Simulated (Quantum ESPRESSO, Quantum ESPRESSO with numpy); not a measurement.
# Carriers in InGa3N4 (ordered alloy, x = 0.75, cubic ordering, run in its primitive cell, cell built by hand), part 2 of 2

Aim: where do the bands of InGa3N4 (ordered alloy, x = 0.75, cubic ordering, run in its primitive cell, cell built by hand) have their extrema, how heavy are electrons and holes, and what Seebeck coefficient follows?

Quantum ESPRESSO 7.5; DFT PBEsol, scalar-relativistic, plane waves, GBRV ultrasoft pseudopotentials.

So far. Step 6 (Bands along a path): On this path the gap is direct, 0.99 eV, with the valence top at Γ and the conduction bottom at Γ. Step 7 (Curvature at the band edges): The refined gap is 0.994 eV, within a few meV of the value on the ground-state mesh. The valence top is threefold here, which spin–orbit coupling would split.

The structure was built from a prototype and need not be the compound's stable phase.

**8. Transport from the interpolated bands (continued)**

Rigid bands, constant relaxation time; rows that the mesh does not resolve are left out; x, y and z agree. Transport, by row, the first 40 of 43 rows:

| T (K) | doping (cm^-3, + holes) | mu - E_VBM (eV) | S x (uV/K) | sigma/tau x (1/(Ω m s)) | kappa_e/tau x (W/(m K s)) | S² sigma/tau x (W/(m K² s)) | R_H, B along z (cm³/C) | Lorenz number (1e-8 V²/K²) | conductivity mass (m_e) | minority/majority carriers | mean S with tau ~ 1/DOS (uV/K) |
| --- | --- | --- | --- | --- | --- | --- | --- | --- | --- | --- | --- |
| 300 | -3.00e20 | 1.805 | -12.3 | 2.82e19 | 2.06e14 | 4.29e9 | -0.0207 | 2.43 | 0.299 | 2.90e-31 | -4.1 |
| 300 | -1.00e20 | 1.476 | -23.3 | 1.29e19 | 9.34e13 | 6.99e9 | -0.0624 | 2.41 | 0.218 | 2.90e-25 | -7.6 |
| 300 | -3.00e19 | 1.248 | -40.8 | 5.05e18 | 3.58e13 | 8.40e9 | -0.209 | 2.36 | 0.167 | 6.60e-21 | -19.8 |
| 300 | -1.00e18 | 1.003 | -221.6 | 2.26e17 | 1.29e12 | 1.11e10 | -6.28 | 1.91 | 0.125 | 2.50e-15 | -149.6 |
| 300 | -1.00e17 | 0.9361 | -411.8 | 2.29e16 | 1.28e11 | 3.89e9 | -62.9 | 1.86 | 0.123 | 3.40e-13 | -343.5 |
| 300 | 1.00e17 | 0.1935 | 872 | 2.34e15 | 1.31e10 | 1.78e9 | 71.3 | 1.86 | 1.2 | 3.50e-13 | 834 |
| 300 | 1.00e18 | 0.1339 | 673.6 | 2.34e16 | 1.31e11 | 1.06e10 | 7.13 | 1.86 | 1.2 | 3.50e-15 | 635.6 |
| 300 | 3.00e18 | 0.1055 | 579 | 7.03e16 | 3.93e11 | 2.36e10 | 2.37 | 1.86 | 1.2 | 3.80e-16 | 541.1 |
| 300 | 1.00e19 | 0.074 | 475.5 | 2.34e17 | 1.31e12 | 5.30e10 | 0.711 | 1.87 | 1.2 | 3.40e-17 | 437.8 |
| 300 | 3.00e19 | 0.0447 | 381.5 | 7.04e17 | 3.95e12 | 1.02e11 | 0.236 | 1.87 | 1.2 | 3.70e-18 | 344.4 |
| 300 | 1.00e20 | 0.0102 | 280.2 | 2.36e18 | 1.34e13 | 1.85e11 | 0.0699 | 1.9 | 1.2 | 2.90e-19 | 245 |
| 300 | 3.00e20 | -0.0275 | 192.2 | 7.17e18 | 4.17e13 | 2.65e11 | 0.0226 | 1.94 | 1.18 | 2.20e-20 | 162.6 |
| 300 | 1.00e21 | -0.0904 | 105.3 | 2.50e19 | 1.51e14 | 2.78e11 | 0.00646 | 2.02 | 1.12 | 5.90e-22 | 91.4 |
| 600 | -3.00e20 | 1.799 | -27.7 | 2.80e19 | 4.06e14 | 2.15e10 | -0.0208 | 2.41 | 0.301 | 1.30e-15 | -3.6 |
| 600 | -1.00e20 | 1.467 | -45 | 1.27e19 | 1.80e14 | 2.57e10 | -0.0629 | 2.36 | 0.222 | 2.40e-12 | -15.4 |
| 600 | -3.00e19 | 1.235 | -81.9 | 4.88e18 | 6.49e13 | 3.28e10 | -0.211 | 2.22 | 0.173 | 7.20e-10 | -42.9 |
| 600 | -1.00e19 | 1.104 | -139 | 1.87e18 | 2.28e13 | 3.60e10 | -0.633 | 2.03 | 0.151 | 2.70e-8 | -65.6 |
| 600 | -3.00e18 | 1.009 | -224 | 5.99e17 | 6.84e12 | 3.01e10 | -2.11 | 1.9 | 0.141 | 5.60e-7 | -137.7 |
| 600 | -1.00e18 | 0.9421 | -312.5 | 2.04e17 | 2.27e12 | 1.99e10 | -6.33 | 1.85 | 0.138 | 6.20e-6 | -225.6 |
| 600 | -1.00e17 | 0.8182 | -507.7 | 2.06e16 | 2.31e11 | 5.32e9 | -63.3 | 1.86 | 0.137 | 6.80e-4 | -421.3 |
| 600 | 1.00e17 | 0.441 | 939.3 | 2.47e15 | 6.24e10 | 2.18e9 | 61.2 | 4.21 | 1.14 | 6.90e-4 | -73.4 |
| 600 | 1.00e18 | 0.3219 | 752.8 | 2.46e16 | 2.58e11 | 1.39e10 | 6.5 | 1.75 | 1.15 | 6.90e-6 | 703.2 |
| 600 | 3.00e18 | 0.2651 | 658.2 | 7.37e16 | 7.64e11 | 3.19e10 | 2.17 | 1.73 | 1.15 | 7.60e-7 | 625 |
| 600 | 1.00e19 | 0.2026 | 554.6 | 2.46e17 | 2.54e12 | 7.56e10 | 0.65 | 1.73 | 1.15 | 6.80e-8 | 523.2 |
| 600 | 3.00e19 | 0.145 | 460 | 7.38e17 | 7.65e12 | 1.56e11 | 0.216 | 1.73 | 1.15 | 7.50e-9 | 429.1 |
| 600 | 1.00e20 | 0.0803 | 356.9 | 2.46e18 | 2.57e13 | 3.14e11 | 0.0646 | 1.74 | 1.14 | 6.40e-10 | 326.6 |
| 600 | 3.00e20 | 0.0163 | 263.7 | 7.44e18 | 7.87e13 | 5.17e11 | 0.0213 | 1.76 | 1.14 | 6.20e-11 | 235.2 |
| 600 | 1.00e21 | -0.0715 | 165.1 | 2.52e19 | 2.82e14 | 6.87e11 | 0.0062 | 1.87 | 1.12 | 3.40e-12 | 139.7 |
| 900 | -3.00e20 | 1.789 | -41.6 | 2.77e19 | 5.92e14 | 4.79e10 | -0.021 | 2.37 | 0.305 | 2.90e-10 | -3.5 |
| 900 | -1.00e20 | 1.453 | -67.5 | 1.24e19 | 2.55e14 | 5.66e10 | -0.0636 | 2.28 | 0.227 | 6.60e-8 | -24.9 |
| 900 | -3.00e19 | 1.213 | -118.4 | 4.66e18 | 8.82e13 | 6.54e10 | -0.213 | 2.1 | 0.181 | 4.90e-6 | -64.5 |
| 900 | -1.00e19 | 1.069 | -187.4 | 1.74e18 | 3.06e13 | 6.09e10 | -0.641 | 1.96 | 0.162 | 9.50e-5 | -111 |
| 900 | -3.00e18 | 0.9506 | -279.3 | 5.48e17 | 9.49e12 | 4.28e10 | -2.13 | 1.92 | 0.154 | 0.0014 | -194.1 |
| 900 | -1.00e18 | 0.8589 | -366.8 | 1.88e17 | 3.88e12 | 2.53e10 | -6.3 | 2.29 | 0.152 | 0.014 | -282.2 |
| 900 | -1.00e17 | 0.7225 | -429.4 | 3.60e16 | 4.65e12 | 6.64e9 | -31.1 | 14.3 | - | 0.45 | -437.7 |
| 900 | 1.00e17 | 0.6606 | -236.4 | 1.99e16 | 7.69e12 | 1.11e9 | -44.8 | 42.9 | - | 0.45 | -504.8 |
| 900 | 1.00e18 | 0.5274 | 645.6 | 2.80e16 | 5.70e12 | 1.17e10 | 0.636 | 22.7 | 1.02 | 0.015 | -568.7 |
| 900 | 3.00e18 | 0.4432 | 684.8 | 7.56e16 | 3.14e12 | 3.54e10 | 1.79 | 4.61 | 1.12 | 0.0017 | -204.4 |
| 900 | 1.00e19 | 0.3497 | 598.5 | 2.49e17 | 4.51e12 | 8.91e10 | 0.605 | 2.01 | 1.13 | 1.50e-4 | 395.6 |
| 900 | 3.00e19 | 0.2639 | 505.5 | 7.45e17 | 1.19e13 | 1.90e11 | 0.203 | 1.78 | 1.13 | 1.70e-5 | 450.1 |

Mean of the diagonal. The Seebeck coefficient by p-type doping:

| p-type doping (cm^-3) | 300 K (μV/K) | 600 K (μV/K) | 900 K (μV/K) |
| --- | --- | --- | --- |
| 1.0e17 | 872 | 939 | -236 |
| 1.0e18 | 674 | 753 | 646 |
| 3.0e18 | 579 | 658 | 685 |
| 1.0e19 | 476 | 555 | 598 |
| 3.0e19 | 382 | 460 | 506 |
| 1.0e20 | 280 | 357 | 402 |
| 3.0e20 | 192 | 264 | 308 |
| 1.0e21 | 105 | 165 | 208 |

The density of states has structure finer than the step of the table below, so its rows give means over 0.1 eV, whole bins alone (the curve runs from -1.5 to 2.48 eV). Peaks (eV: height): -1.12: 5.21, -0.72: 6.79.

Density of states against energy, zero at the valence-band maximum; means over each step:

energy (eV), density of states (states/eV/cell) and a bar:
```
     -1.4       3.66 #################
     -1.3       3.13 ###############
     -1.2       3.65 #################
     -1.1       4.69 ######################
     -1.0       3.90 ###################
     -0.9       3.89 ##################
     -0.8       4.67 ######################
     -0.7       6.32 ##############################
     -0.6       5.30 #########################
     -0.5       3.29 ################
     -0.4       2.92 ##############
     -0.3       2.41 ###########
     -0.2       1.81 #########
     -0.1       1.49 #######
      0.0       0.37 ##
      0.1       0.00 
      0.2       0.00 
      0.3       0.00 
      0.4       0.00 
      0.5       0.00 
      0.6       0.00 
      0.7       0.00 
      0.8       0.00 
      0.9       0.00 
      1.0       0.00 
      1.1       0.01 
      1.2       0.02 
      1.3       0.02 
      1.4       0.03 
      1.5       0.04 
      1.6       0.05 
      1.7       0.07 
      1.8       0.08 
      1.9       0.10 
      2.0       0.11 #
      2.1       0.13 #
      2.2       0.15 #
      2.3       0.17 #
      2.4       0.20 #
```

The hot, lightly doped rows show conduction by both carriers. Its onset is set by the gap, which a semilocal level does not get right.

Settings: bands on 12×12×12 points, 599 star functions (5 a point), sums on 77×77×77; no shift of the gap.

The thermal density-of-states mass of electrons, 0.12 mₑ, agrees with 0.11 mₑ from the curvature and the valley count.

**9. Results**

```json
{"gap": "0.994 eV, direct", "valence-band maximum": "Γ", "conduction-band minimum": "Γ", "electron masses (mₑ)": "0.107, 0.107, 0.107", "hole masses along [100], from the top branch down (mₑ)": "1.19, 1.19, 0.111", "hole masses along [111], from the top branch down (mₑ)": "2.86, 2.86, 0.1", "Seebeck coefficient at 300 K, p-type 1e19 cm⁻³ (x, y, z)": "476, 476, 476 µV/K"}
```

InGa3N4 (ordered alloy, x = 0.75, cubic ordering, run in its primitive cell, cell built by hand) has a direct gap of 0.99 eV at this level, from Γ to Γ, with conductivity masses of 0.11 mₑ (from the curvature) for electrons and 1.2 mₑ (thermal average) for holes. The conduction valley is nearly isotropic. The valence top is 3-fold degenerate, so holes have several branches whose masses depend on direction. Spin–orbit coupling, left out here, would split a branch off, which lowers the hole density of states and the p-type Seebeck coefficient. At 1e20 cm⁻³ and 300 K the power factor over τ is larger for holes, by a factor of 26; equal relaxation times are assumed, which favours heavy bands. At low doping and high temperature, carriers excited across this gap cut the Seebeck coefficient and raise the Lorenz number. In a two-band k·p picture mₑ/m* = 1 + E_P/E_g, which gives a Kane energy of 8 eV: the mass scales with the gap, so a level that opens the gap makes the electrons heavier. Between 1e17 and 1e18 cm⁻³ the Seebeck coefficient of holes falls by 198 µV/K, the (k/e) ln 10 = 198 µV/K a decade of a non-degenerate gas. Semilocal functionals usually give gaps that are too small, and light masses that are too light along with them. Spin–orbit coupling is left out, which can shift and split bands of the heavier elements. One small ordered cell stands for the alloy; a random alloy has other splittings and another bowing.

Measured cost of this study's runs, whether or not they are used above (Quantum ESPRESSO's pw.x, PBEsol, InGa3N4, 8 atoms, cutoff 45 Ry), all on 4 MPI ranks of Arm Neoverse V2, shared host:

| run | k-mesh | dense mesh | runs | wall time |
| --- | --- | --- | --- | --- |
| SCF | 4×4×4 | – | 1 | 15 s |
| cell relaxation | 6×6×6 | – | 1 | 2.2 min |
| SCF | 6×6×6 | – | 1 | 30 s |
| states at fixed density | 12×12×12 | 12×12×12 | 1 | 61 s |
| bands at fixed density | – | – | 2 | 38 s to 2 min each |

Each time is that of one step. Some steps read the files of earlier runs, which need not all be listed here.

[Launcher and loader lines and one remark on files are left out of these logs.]

[Logs are printed without paths, hosts, clocks, repeated set-up lines and the standing remarks that a program may print on its own settings, such as how far it seeks lower states.]

[Hosts, paths, dates, database ids (printed as entryN), source tags and the programs' standing remarks are cut or masked in the printed files.]
